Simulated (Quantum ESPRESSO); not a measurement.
# Thin-slab swings and surface energies of 12 metal faces

How much does the work function still swing with the number of layers, and what surface energies do the series give?

Set-up. Quantum ESPRESSO 7.5 driven by ASE, PBE with GBRV files, ESM (bc1), cold smearing of 0.02 Ry; unrelaxed slabs of 3 to 8 layers (2 to 8 for hcp) at the tabulated lattice constant. The surface energy is the intercept of a line through the energies of all but the thinnest slab, over twice the area.

What came out:

| face | φ, thinnest (eV) | φ, thickest (eV) | swing over the last three (eV) | γ (J/m²) | scatter about the line (J/m²) | γ from the liquid, measured (J/m²) |
| --- | --- | --- | --- | --- | --- | --- |
| W(100) | 4.34 | 4.23 | 0.04 | 4.34 | ±0.03 | - |
| Mo(100) | 4.11 | 3.95 | 0.01 | 3.56 | ±0.02 | - |
| W(110) | 4.90 | 4.91 | 0.01 | 3.29 | ±0.01 | - |
| Ir(110) | 5.12 | 5.00 | 0.07 | 3.23 | ±0.04 | - |
| Os(0001) | 5.16 | 5.35 | 0.05 | 3.00 | ±0.00 | - |
| Ir(100) | 5.43 | 5.54 | 0.03 | 2.99 | ±0.02 | - |
| Ta(100) | 3.82 | 4.01 | 0.03 | 2.87 | ±0.03 | - |
| V(100) | 3.80 | 3.84 | 0.01 | 2.77 | ±0.03 | - |
| Nb(100) | 3.68 | 3.76 | 0.02 | 2.69 | ±0.04 | - |
| Ru(0001) | 5.08 | 5.09 | 0.04 | 2.68 | ±0.01 | - |
| V(110) | 4.83 | 4.81 | 0.01 | 2.53 | ±0.01 | - |
| Rh(100) | 4.98 | 5.06 | 0.01 | 2.48 | ±0.01 | - |

**Answer.** Over the last three thicknesses the swing is 0.01 to 0.07 eV, largest on Ir(110); 10 of 12 faces hold within 0.05 eV. Surface energies run from 2.48 (Rh(100)) to 4.34 J/m² (W(100)).

What the numbers leave out: Slabs are unrelaxed, so relaxed surface energies are lower. One mesh a face. The intercept is uncertain by about twice the scatter; values nearer than that are not ranked. Rows were grouped by surface energy.

Measured cost of this study's runs, whether or not they are used above (Quantum ESPRESSO, PBE, cutoff 40 Ry), on shared hosts:

| run | formula | k-mesh | hardware | wall time |
| --- | --- | --- | --- | --- |
| whole script of 6 runs | W | 10×10×1 | 4 MPI ranks of Arm Neoverse V2 | 13 min |
| whole script of 6 runs | Mo | 10×10×1 | 4 MPI ranks of Arm Neoverse V1 | 14 min |
| whole script of 6 runs | W | 12×12×1 | 4 MPI ranks of Arm Neoverse V2 | 21 min |
| whole script of 6 runs | Ir | 8×12×1 | 4 MPI ranks of Arm Neoverse V2 | 18 min |
| whole script of 4 runs | Os | 12×12×1 | 4 MPI ranks of Arm Neoverse V2 | 5.3 min |
| whole script of 6 runs | Ir | 12×12×1 | 4 MPI ranks of Arm Neoverse V2 | 9.9 min |
| whole script of 6 runs | Ta | 8×8×1 | 4 MPI ranks of Arm Neoverse V1 | 14 min |
| whole script of 6 runs | V | 10×10×1 | 4 MPI ranks of Arm Neoverse V2 | 16 min |
| whole script of 6 runs | Nb | 8×8×1 | 4 MPI ranks of Arm Neoverse V2 | 11 min |
| whole script of 4 runs | Ru | 12×12×1 | 4 MPI ranks of Arm Neoverse N1 | 8.7 min |
| whole script of 6 runs | V | 12×14×1 | 4 MPI ranks of Arm Neoverse V2 | 26 min |
| whole script of 6 runs | Rh | 12×12×1 | 4 MPI ranks of Arm Neoverse V2 | 10 min |
